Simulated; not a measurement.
# CO on Ir(111), fcc start, 2x2 cell: work function, bands and core levels, part 3 of 3

Aim: how the adsorbate changes the work function, the valence spectrum and the core levels in CO on Ir(111), fcc start, 2x2 cell.

DFT, PBE, plane-wave PAW, scalar-relativistic; PAW set soft_1 (the session's first sound run).

So far, work function, upper face (eV): step 2 (the clean face) 5.48; step 3 (relaxing the atoms) 6.38.

## (4) Bands by layer (continued)

The intensity has structure finer than the step of the table below, so its rows give means over 2 eV, whole bins alone (the curve runs from -24.3 to 1.38 eV). Peaks (eV: height): O K -6.4: 99.9; O K, E along x -6.0: 94.7; O K, E along y -6.1: 102, -1.2: 54.2; O K, E along z -6.7: 168; C K -22.3: 13.9, -10.3: 24.8, -6.2: 99.7.

Shapes are the site's partial DOS without matrix elements, which overweights lines from ligand s bands. Intensity against emission energy less the core level's binding energy, zero at the Fermi level; means over each step; 7 of 9 lines; values in % of the unpolarised maximum:

| emission energy less the core level's binding energy (eV) | O K | O K, E along x | O K, E along y | O K, E along z | C K | C K, E along x | C K, E along y |
| --- | --- | --- | --- | --- | --- | --- | --- |
| -22 | 3.81 | 0.0826 | 0.0757 | 11.3 | 9.08 | 0.0861 | 0.0728 |
| -20 | 0.633 | 0.0967 | 0.0946 | 1.71 | 1.27 | 0.0839 | 0.0859 |
| -18 | 0.302 | 0.129 | 0.127 | 0.650 | 0.456 | 0.111 | 0.117 |
| -16 | 0.309 | 0.183 | 0.181 | 0.562 | 0.379 | 0.161 | 0.170 |
| -14 | 0.458 | 0.281 | 0.279 | 0.815 | 0.559 | 0.256 | 0.271 |
| -12 | 1.30 | 0.494 | 0.495 | 2.90 | 2.58 | 0.476 | 0.509 |
| -10 | 5.87 | 1.14 | 1.17 | 15.3 | 14.6 | 1.24 | 1.38 |
| -8 | 19.5 | 8.12 | 9.24 | 41.2 | 12.3 | 12.8 | 15.2 |
| -6 | 78.1 | 75.4 | 74.6 | 84.3 | 69.6 | 91.7 | 93.9 |
| -4 | 26.1 | 40.0 | 28.8 | 9.40 | 10.1 | 12.4 | 10.8 |
| -2 | 25.8 | 33.6 | 40.0 | 3.65 | 4.90 | 5.39 | 6.13 |
| 0 | 9.95 | 10.1 | 17.8 | 1.42 | 4.55 | 4.81 | 7.12 |

Window up to 1.9 eV. Shell moments, by row:

| element | shell | occupied states an atom | centre of occupied part (eV) | rms width of occupied part (eV) | centre up to the window's top (eV) | rms width up to the window's top (eV) |
| --- | --- | --- | --- | --- | --- | --- |
| O | 2s | 1.658 | -17.89 | 6.821 | -17.88 | 6.834 |
| O | 2p | 4.504 | -5.768 | 3.846 | -5.529 | 3.972 |
| C | 2s | 1.192 | -12.64 | 6.649 | -11.63 | 7.34 |
| C | 2p | 2.761 | -8.102 | 5.385 | -7.553 | 5.655 |
| Ir | 6s | 0.9511 | -5.82 | 2.711 | -5.042 | 3.36 |
| Ir | 6p* | 0.2333 | -3.229 | 2.13 | -2.378 | 2.571 |
| Ir | 5d | 7.81 | -3.476 | 2.045 | -2.752 | 2.445 |

Recipe: projected DOS times atomic cross section and asymmetry factor (linear light, 10° from the polarisation), occupied states only, Fermi edge at 300 K, a Lorentzian width of 0.05 eV growing by 0.05 eV per eV of binding energy, and a resolution of 0.15 eV. Each atom is damped by exp[−depth/(λ cos θ)], θ = 75° from the normal, λ from the universal curve. Curves are cut 10 eV under the photon energy, above any shell that the free atom's threshold puts out of reach, or at the lower edge of the window: 9.7 eV at 21.2 eV, 24.4 eV at 40.8 eV, 24.4 eV at 1486.7 eV, 24.4 eV at 5414.7 eV and 24.4 eV at 5950 eV. A star in tables and legends marks shells that hold the states left over by the projection (2.0 % of the filled ones), a stand-in for orbitals that the files don't project on. Matrix elements of the solid and inelastic losses aren't modelled, nor non-dipole terms, which matter above 3 keV.

Share of each shell in the spectrum's area (%), by photon energy:

| shell | 21.2 eV | 40.8 eV | 1486.7 eV | 5414.7 eV | 5950 eV |
| --- | --- | --- | --- | --- | --- |
| O 2s | 0.0 | 3.9 | 1.8 | 0.6 | 0.6 |
| O 2p | 15.9 | 32.8 | 0.2 | 0.0 | 0.0 |
| C 2s | 0.3 | 3.9 | 0.4 | 0.1 | 0.1 |
| C 2p | 10.2 | 11.3 | 0.0 | 0.0 | 0.0 |
| Ir 6s | 0.2 | 0.0 | 2.0 | 4.5 | 5.0 |
| Ir 5d | 73.0 | 48.1 | 95.5 | 94.4 | 93.9 |

Regions along c: top from 13.7 to 20.9 Å, middle from 10.3 to 13.7 Å, bottom from 3.5 to 10.3 Å.

The largest force component on a free atom is 0.077 eV/Å, so the geometry isn't quite at rest for these settings. At the Fermi level the DOS is 19.34 states/eV a cell, and on the broadened curves Ir 5d holds 92 % of the total there.

## (5) With spin–orbit coupling

This step: DFT, PBE, plane-wave PAW, with spin-orbit coupling; PAW set soft_1.

Spin–orbit coupling splits and shifts levels of heavy atoms, so the bands are solved again with spinors.

Input file input.yaml:

```yaml
crystal:
  lattice:
    - [5.4730064864, 0.0, 0.0]
    - [2.7365032432, 4.7397626523, 0.0]
    - [0.0, 0.0, 24.0130366253]
  atoms:
    - { symbol: O, position: [0.2574678105, 0.2574568319, 0.7040143788] }
    - { symbol: C, position: [0.2533206142, 0.253311327, 0.6549333084] }
    - { symbol: Ir, position: [-0.0056368248, -0.0055912398, 0.5872091068] }
    - { symbol: Ir, position: [0.4997877517, -0.005641686, 0.5921660271] }
    - { symbol: Ir, position: [-0.00570714, 0.4998316315, 0.5921684146] }
    - { symbol: Ir, position: [0.5029996917, 0.5030639516, 0.5882420263] }
    - { symbol: Ir, position: [0.833365542, 0.3328936892, 0.4967550146] }
    - { symbol: Ir, position: [0.3331809997, 0.3332311379, 0.4973100333] }
    - { symbol: Ir, position: [0.8346890784, 0.8347572645, 0.4963002627] }
    - { symbol: Ir, position: [0.3328309508, 0.833413741, 0.496753283] }
    - { symbol: Ir, position: [0.166666667, 0.166666667, 0.405377533] }
    - { symbol: Ir, position: [0.666666667, 0.166666667, 0.405377533] }
    - { symbol: Ir, position: [0.166666667, 0.666666667, 0.405377533] }
    - { symbol: Ir, position: [0.666666667, 0.666666667, 0.405377533] }
    - { symbol: Ir, position: [0.0, 0.0, 0.312330344] }
    - { symbol: Ir, position: [0.5, 0.0, 0.312330344] }
    - { symbol: Ir, position: [0.0, 0.5, 0.312330344] }
    - { symbol: Ir, position: [0.5, 0.5, 0.312330344] }
kpoints:
  mp_grid: { grid: [12, 12, 1] }
  band_path:
    path:
      - [0.6666666666667, 0.3333333333333, 0.0]
      - [0.0, 0.0, 0.0]
      - [0.5, 0.0, 0.0]
      - [0.6666666666667, 0.3333333333333, 0.0]
    npoints: 20
scf:
  occupations: { method: fermi_dirac, width: 0.05 }
  n_extra_bands: 36
hamiltonian:
  xc: pbe
  pseudopotentials: { kind: paw_fr, paw: { folder: soft_1 } }
output:
  forces: true
  write_potential: true
  volumetric_format: []
  fatbands: true
efield:
  axis: 3
  dipole_correction: true
magnetization:
  noncollinear: true
  spin_orbit: true
```

Run with:

```sh
$ dft run input.yaml --threads 8 --pin off --max-ram 40960MiB --backend cuda --events-out ev --progress --plain --runs-dir out
```

Numbers of over 12 decimals in the logs are rounded to 6 here.

The log of the run:

```text
[...]
non-collinear run that drives no moment, with spin-orbit: no starting moment large enough to seed its density (crystal.atoms[].spin), no starting occupations that ask for one, no magnetisation constraint and no magnetic field, so the semilocal B_xc is pinned to zero
[...]
Crystal: 18 atoms, lattice volume = 622.916 Å³
Basis set: ecut = 420 eV, 12075 PW (Γ), exchange–correlation on 80×80×324 points (8 copies of the dense FFT grid, shifted against one another)
Bands: 318, of which v1, the nominal top of the filled ones, is band 282 counted from 1 (281 counted from 0)
Symmetry: 1 space group operations + 1 with time reversal
[...]
k-points: 74 of 144 (time reversal used)
Projection manifold: j_resolved (fully-relativistic pseudo-atomic orbitals)
[...]
SCF iter   1: F=—  HF=-192313.899165 eV  |F-HF|=—  |Δ(HF+E_count)|=         —  Δρ=4.24e-2  dr2=1.27e1  dr2_m=0.00e0 (ungated)  ethr=3.10e-3  |M|=0.00e0 ∫|m|=0.00e0 μB  |m|>n=0.0e0 m-floor=0.0e0 τ_xc=0.0e0  β_m=1.00  p=-0.000 e·Å  D=-3.84e-8 V/Å  ΔV_dip=0.00 eV  dr2_dipole=1.68e0  V_vac-E_F(+/−)=6.48/6.48 eV  ⟨swp⟩=7.8  Hψ=132338  notcnv=0  defer=9
[...]
spin=Noncollinear: LDOS preconditioning applied to the charge; magnetization (m_x, m_y, m_z) channels mix plain (no charge-response kernel on spin).
SCF iter   2: F=—  HF=-192313.139872 eV  |F-HF|=—  |Δ(HF+E_count)|=   7.59e-1  Δρ=3.44e-2  dr2=8.61e0  dr2_m=0.00e0 (ungated)  ethr=3.10e-3  |M|=0.00e0 ∫|m|=0.00e0 μB  |m|>n=0.0e0 m-floor=0.0e0 τ_xc=0.0e0  β_m=0.78  p=-0.125 e·Å  D=-3.63e-2 V/Å  ΔV_dip=0.87 eV  dr2_dipole=2.19e-1  V_vac-E_F(+/−)=6.20/5.33 eV  ⟨swp⟩=3.0  Hψ=61931  notcnv=0  defer=248
SCF iter   3: F=—  HF=-192311.097941 eV  |F-HF|=—  |Δ(HF+E_count)|=    2.04e0  Δρ=6.35e-3  dr2=4.87e-1  dr2_m=0.00e0 (ungated)  ethr=3.05e-3  |M|=0.00e0 ∫|m|=0.00e0 μB  |m|>n=0.0e0 m-floor=0.0e0 τ_xc=0.0e0  β_m=0.68  p=-0.082 e·Å  D=-2.39e-2 V/Å  ΔV_dip=0.57 eV  dr2_dipole=5.75e-2  V_vac-E_F(+/−)=6.33/5.76 eV  ⟨swp⟩=2.6  Hψ=41655  notcnv=0  defer=264
[...]
SCF 1 converged in 10 iterations: F = -192310.987048 eV  dr2 = 8.36e-8
[...]
SCF converged after 10 iterations
[...]
```

Wall time 35 s (1 × NVIDIA GB200 with 8 threads of Arm Neoverse V2, shared host); peak memory 13 GiB.

This step gave:

* free energy: -192310.9870 eV
* energy at zero smearing: -192310.9121 eV
* smearing term TS: 0.1499 eV
* Fermi energy: 5.932 eV
* work function, upper face: 6.382 eV
* work function, lower face: 5.491 eV

Electronic bands along the path, in eV, zero at the Fermi level; # counts the bands kept:

| point | #84 | #85 | #86 | #87 | #88 | #89 | #90 | #91 |
| --- | --- | --- | --- | --- | --- | --- | --- | --- |
| K | -0.23 | -0.20 | -0.17 | -0.10 | -0.05 | 0.06 | 0.08 | 0.12 |
| halfway | 0.08 | 0.17 | 0.21 | 0.25 | 0.30 | 0.38 | 0.40 | 0.42 |
| Γ | 0.69 | 0.78 | 0.78 | 0.85 | 0.85 | 0.88 | 0.88 | 0.89 |
| halfway | 0.06 | 0.13 | 0.17 | 0.20 | 0.22 | 0.28 | 0.29 | 0.30 |
| M | -0.46 | -0.40 | -0.40 | -0.07 | -0.07 | 0.00 | 0.00 | 0.12 |
| halfway | -0.27 | -0.25 | -0.21 | -0.19 | -0.12 | -0.09 | -0.04 | -0.01 |
| K | -0.23 | -0.20 | -0.17 | -0.10 | -0.05 | 0.06 | 0.08 | 0.12 |

Of the projections kept (adsorbate, layer 1, layer 2, layer 3, remaining atoms, not projected), the largest for each band there; the rest of the weight can lie on other orbitals:

| point | #84 | #85 | #86 | #87 | #88 | #89 | #90 | #91 |
| --- | --- | --- | --- | --- | --- | --- | --- | --- |
| K | layer 1 0.36 | remaining atoms 0.38 | layer 1 0.36 | layer 2 0.30 | layer 1 0.31 | remaining atoms 0.39 | remaining atoms 0.50 | remaining atoms 0.44 |
| Γ | layer 3 0.34 | not projected 0.33 | not projected 0.33 | layer 3 0.48 | layer 3 0.48 | layer 2 0.55 | layer 2 0.55 | layer 2 0.58 |
| M | layer 1 0.34 | remaining atoms 0.43 | remaining atoms 0.43 | remaining atoms 0.28 | remaining atoms 0.28 | remaining atoms 0.33 | remaining atoms 0.33 | remaining atoms 0.30 |
| K | layer 1 0.36 | remaining atoms 0.38 | layer 1 0.36 | layer 2 0.30 | layer 1 0.31 | remaining atoms 0.39 | remaining atoms 0.50 | remaining atoms 0.44 |

Side by side:

| quantity | this run | base run | difference |
| --- | --- | --- | --- |
| work function, upper face (eV) | 6.3824 | 6.3957 | -0.0133 |
| work function, lower face (eV) | 5.4907 | 5.4959 | -0.00520 |

Of the bands kept, 19 cross the Fermi level on this path (spinor bands, one electron each).

## (6) Other settings: scf.lower_state_search = "off" and hamiltonian.hubbard

This step: DFT, PBE, plane-wave PAW, scalar-relativistic; changed: scf.lower_state_search = "off", hamiltonian.hubbard = {"sites": [{"species": "Ir", "l": "d", "u_eff": 3.0}], "double_counting": "fll"}.

Some settings are changed to see whether the read-outs move.

input.yaml, the sections that differ from step 5:

```yaml
kpoints:
  mp_grid: { grid: [12, 12, 1] }
scf:
  occupations: { method: fermi_dirac, width: 0.05 }
  n_extra_bands: 18
  lower_state_search: "off"
hamiltonian:
  xc: pbe
  pseudopotentials: { kind: paw, paw: { folder: soft_1 } }
  hubbard:
    sites: [{ species: Ir, l: d, u_eff: 3.0 }]
    double_counting: fll
    projectors: ortho-atomic
output:
  forces: true
  write_potential: true
  volumetric_format: []
  dos:
    projected:
      site_lists:
        adsorbate: [0, 1]
        layer_1: [2, 3, 4, 5]
        layer_2: [6, 7, 8, 9]
        layer_3: [10, 11, 12, 13]
        other_layers: [14, 15, 16, 17]
    de: 0.05
    e_range: [-30, 12]
    method: { smearing: { sigma: 0.15, scheme: gaussian } }
# crystal, efield: as in step 5
# magnetization: removed
```

The log of the run:

```text
[...]
Crystal: 18 atoms, lattice volume = 622.916 Å³
Basis set: ecut = 420 eV, 12075 PW (Γ), exchange–correlation on 80×80×324 points (8 copies of the dense FFT grid, shifted against one another)
Bands: 159, of which v1, the nominal top of the filled ones, is band 141 counted from 1 (140 counted from 0)
Symmetry: 1 space group operations
[...]
k-points: 74 of 144 (time reversal used)
[...]
SCF iter   1: F=—  HF=-191760.293493 eV  |F-HF|=—  |Δ(HF+E_count)|=         —  Δρ=3.71e-2  dr2=9.55e0  ethr=3.10e-3  p=-0.000 e·Å  D=-3.69e-8 V/Å  ΔV_dip=0.00 eV  dr2_dipole=9.79e-1  V_vac-E_F(+/−)=7.13/7.13 eV  ⟨swp⟩=7.9  Hψ=52265  notcnv=0  defer=13
[...]
SCF iter   6: F=—  HF=-191760.683546 eV  |F-HF|=—  |Δ(HF+E_count)|=   2.38e-3  Δρ=1.92e-3  dr2=2.83e-2  ethr=4.16e-5  p=-0.126 e·Å  D=-3.65e-2 V/Å  ΔV_dip=0.88 eV  dr2_dipole=7.37e-5  V_vac-E_F(+/−)=6.56/5.69 eV  ⟨swp⟩=2.1  Hψ=18065  notcnv=0  defer=81
[...]
SCF 1 converged in 15 iterations: F = -191760.677481 eV  dr2 = 8.24e-8
[...]
SCF converged after 15 iterations
[...]
Occupation matrices written to <dir>
```

Elapsed: 7.7 s, on 1 × NVIDIA GB200 with 8 threads; peak memory 5.9 GiB; 35 s of CPU time.

This step gave:

```yaml
free_energy: -191760.6775 eV
energy_at_zero_smearing: -191760.6068 eV
smearing_term_ts: 0.1414 eV
fermi_energy: 5.509 eV
share_of_occupied_states_in_no_projected_shell: 0.0176 of the occupied states in the window
dos_at_the_fermi_level: 17.43 states/eV/cell
work_function_upper_face: 6.549 eV
work_function_lower_face: 5.682 eV
```

The two runs compared:

| quantity | this run | base run | difference |
| --- | --- | --- | --- |
| work function, upper face (eV) | 6.5492 | 6.3957 | 0.154 |
| work function, lower face (eV) | 5.682 | 5.4959 | 0.186 |
| DOS at the Fermi level (states/eV/cell) | 17.433 | 19.341 | -1.91 |

One result that differs is the work function, lower face, 5.68 eV against 5.50 eV.

The work function move by 0.19 eV at most against the base run.

## (7) What came out

```
work function                                                                 : 6.40 eV (other face 5.50 eV)
change from the clean face                                                    : +0.91 eV
Ir 5d centre of the filled part above −10 eV, from the plotted curve, layer 3 : -3.86 eV
Ir 5d centre of the filled part above −10 eV, from the plotted curve, layer 1 : -3.14 eV
```

What this shows: The Fermi level of CO on Ir(111), fcc start, 2x2 cell lies 6.40 eV (other face 5.50 eV) below the vacuum, a change of +0.91 eV from the clean face. Only the strongest levels a point were stored, too few to count surface states. The group slid 0.8 Å sideways from its starting site. After relaxation C2 stands 1.56 Å above the top layer, bonded to 2 Ir atoms at 2.05 Å. The bare lower face differs from the lower face of the clean 1×1 slab by 0.01 eV, a measure of the error from mesh and slab. A full set of core levels wasn't obtained in this session. At 21.2 eV the valence spectrum has its highest listed peaks within 9.25 eV at 1.2 eV (Ir 5d), 2.0 eV (Ir 5d), 3.3 eV (Ir 5d) and 6.3 eV (mixed, Ir 5d leading). At 1486.7 eV the valence spectrum has its highest listed peaks within 13 eV at 0.8 eV (Ir 5d), 1.1 eV (Ir 5d), 2.0 eV (Ir 5d), 3.4 eV (Ir 5d) and 4.8 eV (Ir 5d). The shell named is the one with most of the intensity, cross sections included, not always the one with most states there. With spin-orbit coupling on, the work function stays within 0.02 eV. The run has no spin polarisation and ends without a clear gap; magnetic or distorted states weren't searched for. The slab's own atoms span 6.7 Å, so bulk bands appear as a few quantum-well levels, and states of the two faces can mix.

[Logs are printed without paths, hosts, clocks, repeated set-up lines and the standing remarks that a program may print on its own settings, such as how far it seeks lower states.]

[Hosts, paths, dates, database ids (printed as entryN), source tags and the programs' standing remarks are cut or masked in the printed files.]

[Maps of the electrostatic potential energy from the program leave out the sawtooth potential of an applied field or a dipole correction, so their vacuum need not be flat; work functions include it.]
